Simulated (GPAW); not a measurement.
# zinc-blende (GaP)₁₋ₓ(InP)ₓ at x = 0.5: the P K absorption edge

Aim: the P K edge in zinc-blende (GaP)₁₋ₓ(InP)ₓ at x = 0.5, one member of a composition series.

Method: X-ray absorption from dipole matrix elements to empty bands, plane-wave PAW LDA, in GPAW 26.7.0.

Report form: the programs' logs are mostly left out.

## Step 1: The structure

The cell holds 16 atoms: 4 In, 8 P and 4 Ga. Its edges and angles: a = 8.004 Å, b = 8.004 Å, c = 8.004 Å, α = 60.0°, β = 60.0°, γ = 60.0°. 16-atom zinc-blende cell, 4 of 8 Ga sites taken by In at random, lattice constants typed for the ends and interpolated (Vegard).

## Step 2: Relaxation

Bond lengths around the absorber set the edge shape, so the atoms are relaxed before any spectrum.

File relax.py:

```python
import numpy as np
from ase import Atoms
from ase.parallel import parprint, paropen
from gpaw import GPAW, PW, FermiDirac, Mixer, MixerDif, setup_paths
from ase.optimize import BFGS

atoms = Atoms('InPGaPGaPInPGaPGaPInPInP',
    cell=[[0, 5.66, 5.66],
     [5.66, 0, 5.66],
     [5.66, 5.66, 0]],
    scaled_positions=[[0.999144, 0.001706, 0.003795],
     [0.122967, 0.125653, 0.123665],
     [0.000122, 0.999422, 0.501227],
     [0.123946, 0.126638, 0.624855],
     [0.998509, 0.502298, 0.99784],
     [0.128323, 0.626572, 0.1256],
     [0.001487, 0.503875, 0.497236],
     [0.124715, 0.62655, 0.625281],
     [0.500475, 0.999952, 0.00218],
     [0.626811, 0.124381, 0.123496],
     [0.501587, 0.00127, 0.500258],
     [0.622362, 0.123841, 0.622578],
     [0.501705, 0.501292, 0.998107],
     [0.62352, 0.622183, 0.123745],
     [0.500553, 0.500198, 0.498051],
     [0.623787, 0.627248, 0.629338]],
    pbc=True)
atoms.calc = GPAW(legacy_gpaw=True, mode=PW(400, force_complex_dtype=True), xc='LDA', setups={},
    kpts={'size': (3, 3, 3), 'gamma': True}, occupations=FermiDirac(0.08),
    charge=0, mixer=Mixer(0.1, 5, 50), maxiter=150,
    convergence={'density': 0.0001, 'eigenstates': 1e-6}, txt='relax.txt')
steps = []
opt = BFGS(atoms, logfile='-')
opt.attach(lambda: steps.append([atoms.get_potential_energy(), float(np.linalg.norm(atoms.get_forces(), axis=1).max())]))
done = opt.run(fmax=0.05, steps=30)
out = dict(done=bool(done), steps=steps, frac=atoms.get_scaled_positions().tolist())
import json
with paropen('out.json', 'w') as f:
    json.dump(out, f)
```

On the command line:

```sh
OMP_NUM_THREADS=1 mpirun -n 4 gpaw python relax.py
```

Run time: 5.9 min. Hardware: 4 MPI ranks of Arm Neoverse N1, shared host; peak memory 0.35 GiB; 24 min of CPU time.

In 5 steps the energy fell by 663 meV (energies extrapolated to zero smearing) and the largest force to 0.045 eV/Å. Atom 14 (P; the text counts from 1, the script from 0) is among those that moved most, by 0.13 Å.

## Step 3: Ground state of the crystal

The ground state comes first: it tells whether the system has a gap, which decides how the excited electron is treated.

File scf.py:

```python
import numpy as np
from ase import Atoms
from ase.parallel import parprint, paropen
from gpaw import GPAW, PW, FermiDirac, Mixer, MixerDif, setup_paths
from gpaw.test import gen
setup_paths.insert(0, '.')
gen('P', name='nch1s', xcname='LDA', corehole=(1, 0, 0), write_xml=True)
from gpaw.mpi import world
world.barrier()

atoms = Atoms('InPGaPGaPInPGaPGaPInPInP',
    cell=[[0, 5.66, 5.66],
     [5.66, 0, 5.66],
     [5.66, 5.66, 0]],
    scaled_positions=[[0.0002499, 0.0017467, 0.0000484],
     [0.1291404, 0.1310231, 0.1297558],
     [0.9995827, 0.0009202, 0.5006734],
     [0.1333683, 0.1175627, 0.6158128],
     [0.9996619, 0.5021678, 0.999583],
     [0.1207348, 0.6210619, 0.1195386],
     [0.0007764, 0.5014983, 0.4996853],
     [0.1164723, 0.6352921, 0.6340759],
     [0.4999755, 0.9996421, 0.0003872],
     [0.6159686, 0.1153334, 0.1342301],
     [0.4986573, 0.0009469, 0.4995353],
     [0.6287406, 0.1121951, 0.6295035],
     [0.5011259, 0.4990516, 0.9995351],
     [0.6342282, 0.6341222, 0.1155665],
     [0.5007901, 0.4997942, 0.4998184],
     [0.6205695, 0.6407608, 0.6194816]],
    pbc=True)
atoms.calc = calc = GPAW(legacy_gpaw=True, mode=PW(400, force_complex_dtype=True), xc='LDA', setups={3: 'nch1s'},
    kpts={'size': (4, 4, 4), 'gamma': True}, occupations=FermiDirac(0.05),
    charge=0, mixer=Mixer(0.1, 5, 50), maxiter=150,
    convergence={'density': 0.0001, 'eigenstates': 1e-6}, txt='scf.txt')
energy = atoms.get_potential_energy() + calc.get_reference_energy()
ef = calc.get_fermi_level()
out = dict(energy=energy, fermi=ef, forces=atoms.get_forces().tolist())
parprint(f'all-electron energy {energy:.4f} eV, Fermi level {ef:.4f} eV')
ev = np.array([[calc.get_eigenvalues(k, s) for k in range(len(calc.get_ibz_k_points()))] for s in range(calc.get_number_of_spins())])
out['homo'], out['lumo'], out['counts'] = ev[ev < ef].max(), ev[ev > ef].min(), sorted(set((ev < ef).sum((0, 2)).tolist()))
out['filled'] = (ev[:, 0] < ef).sum(1).tolist()
import json
with paropen('out.json', 'w') as f:
    json.dump(out, f)
```

On the command line:

```sh
OMP_NUM_THREADS=1 mpirun -n 4 gpaw python scf.py
```

The job ended after 3.5 min (4 MPI ranks; peak memory 0.41 GiB; 14 min of CPU time).

The mesh shows a gap of 0.71 eV. The excited electron is kept all the same, so that all members of the series, with or without a gap, are treated alike.

## Step 4: Reference energy of the cell

The photon energy needs a difference of total energies, so the cell and mesh of the coming hole run are first run without a hole.

scf.py: that of step 3 with these lines changed.

```diff
@@ -32,3 +32,3 @@
 atoms.calc = calc = GPAW(legacy_gpaw=True, mode=PW(400, force_complex_dtype=True), xc='LDA', setups={3: 'nch1s'},
-    kpts={'size': (4, 4, 4), 'gamma': True}, occupations=FermiDirac(0.05),
+    kpts={'size': (3, 3, 3), 'gamma': True}, occupations=FermiDirac(0.02),
     charge=0, mixer=Mixer(0.1, 5, 50), maxiter=150,
```

It took 97 s on 4 MPI ranks; peak memory 0.34 GiB.

Reference energy: -924830.192 eV with the cores included.

## Step 5: Spectrum with XCH, P atom 4

The holes are 8.0 Å apart. In GPAW the data set carries the hole's charge, so charge=0 means a charged cell and charge=-1 a neutral one. The excited electron is kept in the cell, where it fills the lowest empty states and screens the hole. After the field has converged, empty bands are computed with the density fixed and the dipole matrix elements are summed.

The absorber has 2 Ga at 2.39 Å and 2 In at 2.51 Å (distorted tetrahedral).

File xas.py:

```python
import numpy as np
from ase import Atoms
from ase.parallel import parprint, paropen
from gpaw import GPAW, PW, FermiDirac, Mixer, MixerDif, setup_paths
from gpaw.test import gen
setup_paths.insert(0, '.')
gen('P', name='fch1s', xcname='LDA', corehole=(1, 0, 1), write_xml=True)
from gpaw.mpi import world
world.barrier()

atoms = Atoms('InPGaPGaPInPGaPGaPInPInP',
    cell=[[0, 5.66, 5.66],
     [5.66, 0, 5.66],
     [5.66, 5.66, 0]],
    scaled_positions=[[0.0002499, 0.0017467, 0.0000484],
     [0.1291404, 0.1310231, 0.1297558],
     [0.9995827, 0.0009202, 0.5006734],
     [0.1333683, 0.1175627, 0.6158128],
     [0.9996619, 0.5021678, 0.999583],
     [0.1207348, 0.6210619, 0.1195386],
     [0.0007764, 0.5014983, 0.4996853],
     [0.1164723, 0.6352921, 0.6340759],
     [0.4999755, 0.9996421, 0.0003872],
     [0.6159686, 0.1153334, 0.1342301],
     [0.4986573, 0.0009469, 0.4995353],
     [0.6287406, 0.1121951, 0.6295035],
     [0.5011259, 0.4990516, 0.9995351],
     [0.6342282, 0.6341222, 0.1155665],
     [0.5007901, 0.4997942, 0.4998184],
     [0.6205695, 0.6407608, 0.6194816]],
    pbc=True)
atoms.calc = calc = GPAW(legacy_gpaw=True, mode=PW(400, force_complex_dtype=True), xc='LDA', setups={3: 'fch1s'},
    kpts={'size': (3, 3, 3), 'gamma': True}, occupations=FermiDirac(0.04),
    charge=-1, mixer=Mixer(0.1, 5, 50), maxiter=150,
    convergence={'density': 0.0001, 'eigenstates': 1e-6}, txt='scf.txt')
energy = atoms.get_potential_energy() + calc.get_reference_energy()
ef = calc.get_fermi_level()
out = dict(energy=energy, fermi=ef, forces=atoms.get_forces().tolist())
parprint(f'all-electron energy {energy:.4f} eV, Fermi level {ef:.4f} eV')
ev = np.array([[calc.get_eigenvalues(k, s) for k in range(len(calc.get_ibz_k_points()))] for s in range(calc.get_number_of_spins())])
out['homo'], out['lumo'], out['counts'] = ev[ev < ef].max(), ev[ev > ef].min(), sorted(set((ev < ef).sum((0, 2)).tolist()))
out['filled'] = (ev[:, 0] < ef).sum(1).tolist()

from ase.units import Ha
from gpaw.xas import dipole_matrix_elements
nb = int(calc.get_number_of_electrons() / 2) + 185
top, nb = nb, nb + 8 + nb // 12
nscf = calc.fixed_density(kpts={'size': (4, 4, 4), 'gamma': True}, nbands=nb,
    convergence={'bands': top, 'eigenstates': 5e-3}, maxiter=60, txt='nscf.txt')
cell = atoms.cell.array
ops = [cell.T @ U.T @ np.linalg.inv(cell.T) for U in nscf.wfs.kd.symmetry.op_scc]
filled = [52]  # bands filled in the ground state, by spin
E = np.arange(-6, 30, 0.1)
fwhm = np.interp(E, [4, 25], [0.9, 3.5])
Y, X, zero, highest = 0, 0, 1e9, 1e9
for spin in range(nscf.get_number_of_spins()):
    wfs = nscf.wfs
    mine = wfs.bd.get_slice()  # this rank's bands
    A = dipole_matrix_elements(wfs.setups[3])
    eps = np.zeros((wfs.kd.nibzkpts, nb))
    d = np.zeros((3, A.shape[1], wfs.kd.nibzkpts, nb), complex)
    for kpt in wfs.kpt_u:
        if kpt.s == spin and 3 in kpt.P_ani:
            eps[kpt.k, mine] = kpt.eps_n * Ha
            d[:, :, kpt.k, mine] = (kpt.weight * wfs.nspins / 2) ** 0.5 * np.inner(A, kpt.P_ani[3])
    world.sum(eps)
    world.sum(d)
    T = np.einsum('amkn,bmkn->abkn', d, d.conj()).real
    T = sum(np.einsum('ai,ijkn,bj->abkn', R, T, R) for R in ops) / len(ops)
    empty = np.ones_like(eps, bool) & (np.arange(nb) >= filled[spin])
    zero, highest = min(zero, eps[empty].min()), min(highest, eps[:, top - 1].min())
    lines = [(eps, T, empty)] if spin == 0 else lines + [(eps, T, empty)]
for eps, T, empty in lines:
    f = np.einsum('aakn->akn', T).reshape(3, -1)
    x = eps.ravel() - zero
    w = np.interp(x, E, fwhm) / 2.35482
    g = np.exp(-0.5 * ((E[:, None] - x) / w) ** 2) / (w * (2 * np.pi) ** 0.5)
    Y = Y + (f * empty.ravel()) @ g.T
    X = X + (f * ~empty.ravel()) @ g.T
out.update(E=E.round(2).tolist(), xas=Y.tolist(), xes=X.tolist(), zero=zero, valid=highest - zero, nk=len(eps), nb=nb)
for i in range(0, len(E), 10):
    parprint(f'{E[i]:7.2f}', *(f'{v:10.3e}' for v in Y[:, i]))
import json
with paropen('out.json', 'w') as f:
    json.dump(out, f)
```

On the command line:

```sh
OMP_NUM_THREADS=1 mpirun -n 4 gpaw python xas.py
```

Elapsed: 11 min, on 4 MPI ranks; peak memory 0.78 GiB; 45 min of CPU time.

The P K spectrum, P atom 4, excited-electron core hole (neutral cell) (energy from the bottom of the conduction band, which holds the excited electron; intensity scaled to a mean of 1 over the first 20 eV):

| E (eV) | isotropic | ε ∥ x | ε ∥ y |
| --- | --- | --- | --- |
| -2.0 | 0.00 | 0.00 | 0.00 |
| -1.5 | 0.00 | 0.00 | 0.00 |
| -1.0 | 0.00 | 0.00 | 0.00 |
| -0.5 | 0.00 | 0.00 | 0.00 |
| 0.0 | 0.03 | 0.03 | 0.03 |
| 0.5 | 0.25 | 0.26 | 0.24 |
| 1.0 | 0.89 | 0.93 | 0.86 |
| 1.5 | 1.58 | 1.61 | 1.56 |
| 2.0 | 1.60 | 1.65 | 1.58 |
| 2.5 | 1.51 | 1.58 | 1.48 |
| 3.0 | 1.26 | 1.25 | 1.26 |
| 3.5 | 1.74 | 1.72 | 1.74 |
| 4.0 | 2.16 | 2.09 | 2.19 |
| 4.5 | 1.52 | 1.49 | 1.54 |
| 5.0 | 1.16 | 1.15 | 1.17 |
| 5.5 | 1.03 | 1.00 | 1.05 |
| 6.0 | 1.22 | 1.18 | 1.23 |
| 6.5 | 1.52 | 1.51 | 1.51 |
| 7.0 | 1.39 | 1.41 | 1.39 |
| 7.5 | 1.11 | 1.12 | 1.11 |
| 8.0 | 1.05 | 1.05 | 1.05 |
| 8.5 | 1.04 | 1.03 | 1.05 |
| 9.0 | 0.91 | 0.91 | 0.92 |
| 9.5 | 0.75 | 0.76 | 0.75 |
| 10.0 | 0.65 | 0.67 | 0.65 |
| 10.5 | 0.64 | 0.66 | 0.63 |
| 11.0 | 0.69 | 0.70 | 0.68 |
| 11.5 | 0.77 | 0.77 | 0.76 |
| 12.0 | 0.85 | 0.85 | 0.85 |
| 12.5 | 0.93 | 0.93 | 0.93 |
| 13.0 | 0.98 | 0.98 | 0.98 |
| 13.5 | 0.99 | 0.99 | 0.99 |
| 14.0 | 0.97 | 0.96 | 0.97 |
| 14.5 | 0.93 | 0.91 | 0.93 |
| 15.0 | 0.89 | 0.87 | 0.89 |
| 15.5 | 0.85 | 0.83 | 0.85 |
| 16.0 | 0.81 | 0.80 | 0.81 |
| 16.5 | 0.77 | 0.77 | 0.77 |
| 17.0 | 0.73 | 0.72 | 0.73 |
| 17.5 | 0.69 | 0.69 | 0.69 |
| 18.0 | 0.66 | 0.66 | 0.67 |
| 18.5 | 0.65 | 0.65 | 0.66 |
| 19.0 | 0.67 | 0.66 | 0.67 |
| 19.5 | 0.69 | 0.68 | 0.70 |
| 20.0 | 0.72 | 0.70 | 0.73 |
| 20.5 | 0.74 | 0.72 | 0.75 |
| 21.0 | 0.75 | 0.72 | 0.76 |
| 21.5 | 0.75 | 0.72 | 0.77 |
| 22.0 | 0.76 | 0.72 | 0.78 |
| 22.5 | 0.77 | 0.74 | 0.79 |
| 23.0 | 0.80 | 0.77 | 0.81 |
| 23.5 | 0.84 | 0.82 | 0.85 |
| 24.0 | 0.88 | 0.88 | 0.88 |
| 24.5 | 0.92 | 0.94 | 0.91 |
| 25.0 | 0.95 | 0.99 | 0.94 |
| 25.5 | 0.97 | 1.01 | 0.95 |
| 26.0 | 0.96 | 1.01 | 0.94 |
| 26.5 | 0.94 | 0.99 | 0.92 |
| 27.0 | 0.90 | 0.95 | 0.88 |

Main maxima below 24 eV (height): 1.7 eV (1.64), 3.9 eV (2.19), 6.6 eV (1.53) and 13.4 eV (1.00). A K edge sees empty p states on the absorber.

The total-energy difference is 2147.03 eV. One term is added: -15.84 eV, since the hole is spin-paired here and a spin-polarised one costs that much less in the free atom (computed apart). The photon energy is then 2131.19 eV. The functional leaves an error in such absolute values: in the free atom LDA prices this hole 8.5 eV below PBE (computed apart), and PBE is itself good to a few eV.

## Step 6: Cell without a hole, the energy reference

The absorbing element, whose data set is made anew, changes for the next run, so it gets a reference energy of its own.

scf.py: that of step 4 with these lines changed.

```diff
@@ -6,3 +6,3 @@
 setup_paths.insert(0, '.')
-gen('P', name='nch1s', xcname='LDA', corehole=(1, 0, 0), write_xml=True)
+gen('Ga', name='nch1s', xcname='LDA', corehole=(1, 0, 0), write_xml=True)
 from gpaw.mpi import world
@@ -31,3 +31,3 @@
     pbc=True)
-atoms.calc = calc = GPAW(legacy_gpaw=True, mode=PW(400, force_complex_dtype=True), xc='LDA', setups={3: 'nch1s'},
+atoms.calc = calc = GPAW(legacy_gpaw=True, mode=PW(400, force_complex_dtype=True), xc='LDA', setups={2: 'nch1s'},
     kpts={'size': (3, 3, 3), 'gamma': True}, occupations=FermiDirac(0.02),
```

On the command line:

```sh
OMP_NUM_THREADS=1 mpirun -n 4 gpaw python scf.py
```

Elapsed: 97 s, on 4 MPI ranks; peak memory 0.34 GiB; 6.5 min of CPU time.

Reference energy: -924830.192 eV with the cores included.

## Step 7: Spectrum with XCH, Ga atom 3

The holes are 8.0 Å apart. The excited electron is kept in the cell, where it fills the lowest empty states and screens the hole. After the field has converged, empty bands are computed with the density fixed and the dipole matrix elements are summed.

The absorber has 2 P at 2.39 Å and 2 P at 2.43 Å (tetrahedral).

xas.py: that of step 5 with these lines changed.

```diff
@@ -6,3 +6,3 @@
 setup_paths.insert(0, '.')
-gen('P', name='fch1s', xcname='LDA', corehole=(1, 0, 1), write_xml=True)
+gen('Ga', name='fch1s', xcname='LDA', corehole=(1, 0, 1), write_xml=True)
 from gpaw.mpi import world
@@ -31,3 +31,3 @@
     pbc=True)
-atoms.calc = calc = GPAW(legacy_gpaw=True, mode=PW(400, force_complex_dtype=True), xc='LDA', setups={3: 'fch1s'},
+atoms.calc = calc = GPAW(legacy_gpaw=True, mode=PW(400, force_complex_dtype=True), xc='LDA', setups={2: 'fch1s'},
     kpts={'size': (3, 3, 3), 'gamma': True}, occupations=FermiDirac(0.04),
@@ -53,3 +53,3 @@
 E = np.arange(-6, 30, 0.1)
-fwhm = np.interp(E, [4, 25], [0.9, 3.5])
+fwhm = np.interp(E, [4, 25], [1.82, 3.5])
 Y, X, zero, highest = 0, 0, 1e9, 1e9
@@ -58,3 +58,3 @@
     mine = wfs.bd.get_slice()  # this rank's bands
-    A = dipole_matrix_elements(wfs.setups[3])
+    A = dipole_matrix_elements(wfs.setups[2])
     eps = np.zeros((wfs.kd.nibzkpts, nb))
@@ -62,5 +62,5 @@
     for kpt in wfs.kpt_u:
-        if kpt.s == spin and 3 in kpt.P_ani:
+        if kpt.s == spin and 2 in kpt.P_ani:
             eps[kpt.k, mine] = kpt.eps_n * Ha
-            d[:, :, kpt.k, mine] = (kpt.weight * wfs.nspins / 2) ** 0.5 * np.inner(A, kpt.P_ani[3])
+            d[:, :, kpt.k, mine] = (kpt.weight * wfs.nspins / 2) ** 0.5 * np.inner(A, kpt.P_ani[2])
     world.sum(eps)
```

On the command line:

```sh
OMP_NUM_THREADS=1 mpirun -n 4 gpaw python xas.py
```

The job ended after 12 min (4 MPI ranks; peak memory 0.78 GiB; 46 min of CPU time).

The Ga K spectrum, Ga atom 3, excited-electron core hole (neutral cell) (energy from the bottom of the conduction band, which holds the excited electron; intensity scaled to a mean of 1 over the first 20 eV):

| E (eV) | isotropic | ε ∥ x | ε ∥ y | ε ∥ z |
| --- | --- | --- | --- | --- |
| -2.00 | 0.00 | 0.00 | 0.00 | 0.00 |
| -1.25 | 0.00 | 0.00 | 0.00 | 0.00 |
| -0.50 | 0.03 | 0.05 | 0.03 | 0.02 |
| 0.25 | 0.17 | 0.22 | 0.16 | 0.12 |
| 1.00 | 0.47 | 0.58 | 0.46 | 0.37 |
| 1.75 | 0.87 | 1.00 | 0.86 | 0.75 |
| 2.50 | 1.22 | 1.29 | 1.21 | 1.15 |
| 3.25 | 1.56 | 1.56 | 1.55 | 1.56 |
| 4.00 | 1.84 | 1.79 | 1.84 | 1.88 |
| 4.75 | 1.64 | 1.57 | 1.65 | 1.70 |
| 5.50 | 1.21 | 1.16 | 1.21 | 1.25 |
| 6.25 | 1.00 | 0.97 | 1.00 | 1.02 |
| 7.00 | 0.98 | 0.96 | 0.98 | 0.99 |
| 7.75 | 0.97 | 0.95 | 0.96 | 0.98 |
| 8.50 | 0.95 | 0.92 | 0.94 | 0.97 |
| 9.25 | 0.99 | 0.95 | 0.98 | 1.02 |
| 10.00 | 1.08 | 1.05 | 1.08 | 1.12 |
| 10.75 | 1.14 | 1.13 | 1.14 | 1.14 |
| 11.50 | 1.10 | 1.13 | 1.10 | 1.07 |
| 12.25 | 1.03 | 1.07 | 1.03 | 1.00 |
| 13.00 | 0.99 | 1.00 | 0.99 | 0.97 |
| 13.75 | 0.96 | 0.96 | 0.96 | 0.95 |
| 14.50 | 0.92 | 0.91 | 0.92 | 0.92 |
| 15.25 | 0.89 | 0.88 | 0.90 | 0.91 |
| 16.00 | 0.89 | 0.86 | 0.89 | 0.91 |
| 16.75 | 0.87 | 0.84 | 0.87 | 0.89 |
| 17.50 | 0.80 | 0.78 | 0.80 | 0.82 |
| 18.25 | 0.73 | 0.71 | 0.73 | 0.75 |
| 19.00 | 0.70 | 0.68 | 0.70 | 0.72 |
| 19.75 | 0.72 | 0.71 | 0.72 | 0.74 |
| 20.50 | 0.76 | 0.75 | 0.76 | 0.77 |
| 21.25 | 0.79 | 0.78 | 0.78 | 0.80 |
| 22.00 | 0.79 | 0.79 | 0.79 | 0.80 |
| 22.75 | 0.80 | 0.81 | 0.80 | 0.80 |
| 23.50 | 0.83 | 0.84 | 0.84 | 0.82 |
| 24.25 | 0.88 | 0.89 | 0.89 | 0.87 |
| 25.00 | 0.94 | 0.95 | 0.95 | 0.92 |
| 25.75 | 0.98 | 1.00 | 0.98 | 0.95 |
| 26.50 | 0.97 | 1.00 | 0.97 | 0.94 |

Main maxima below 26 eV (height): 4.2 eV (1.84), 10.8 eV (1.14) and 26.0 eV (0.98). 

The energy difference (zero at 10381 eV) isn't read as a photon energy: for so heavy an absorber the terms left out (the hole's spin, the functional's error) amount to tens of eV or more.

## Step 8: What came out

```
absorber and edge                               : P K, atom 4 of the ground-state input (counted from 1)
surroundings                                    : 2 Ga at 2.39 Å and 2 In at 2.51 Å (distorted tetrahedral)
highest intensity below 16 eV                   : 3.9 eV above the zero, height 2.19
photon energy of the zero, with the added terms : 2131.2 eV (raw 2147.0 eV; LDA puts this hole about 8 eV below PBE, itself good to a few eV)
```

What this shows: The P K edge of atom 4, with 2 Ga at 2.39 Å and 2 In at 2.51 Å (distorted tetrahedral), has its highest intensity of the first 16 eV at 3.9 eV above the zero, near 2135 eV in photon energy (LDA puts this hole about 8 eV below PBE, itself good to a few eV), 2.2 times the mean level of the first 20 eV (Gaussian full width 0.9 eV up to 4 eV, rising linearly to 3.5 eV at 25 eV). The mesh is coarse (0.24 Å⁻¹ between points), so small maxima may be mesh ripples.

[Logs are printed without paths, hosts, clocks, repeated set-up lines and the standing remarks that a program may print on its own settings, such as how far it seeks lower states.]

[Hosts, paths, dates, database ids (printed as entryN), source tags and the programs' standing remarks are cut or masked in the printed files.]

[Lists of maxima count a maximum above −3 eV only where it reaches 4 % of the highest in the window and stands out from its surroundings by 2 % of it (1.5 % where it reaches 55 %); shoulders and weaker maxima are passed over, and of the rest the first, up to two pre-edge ones and the few strongest are named.]
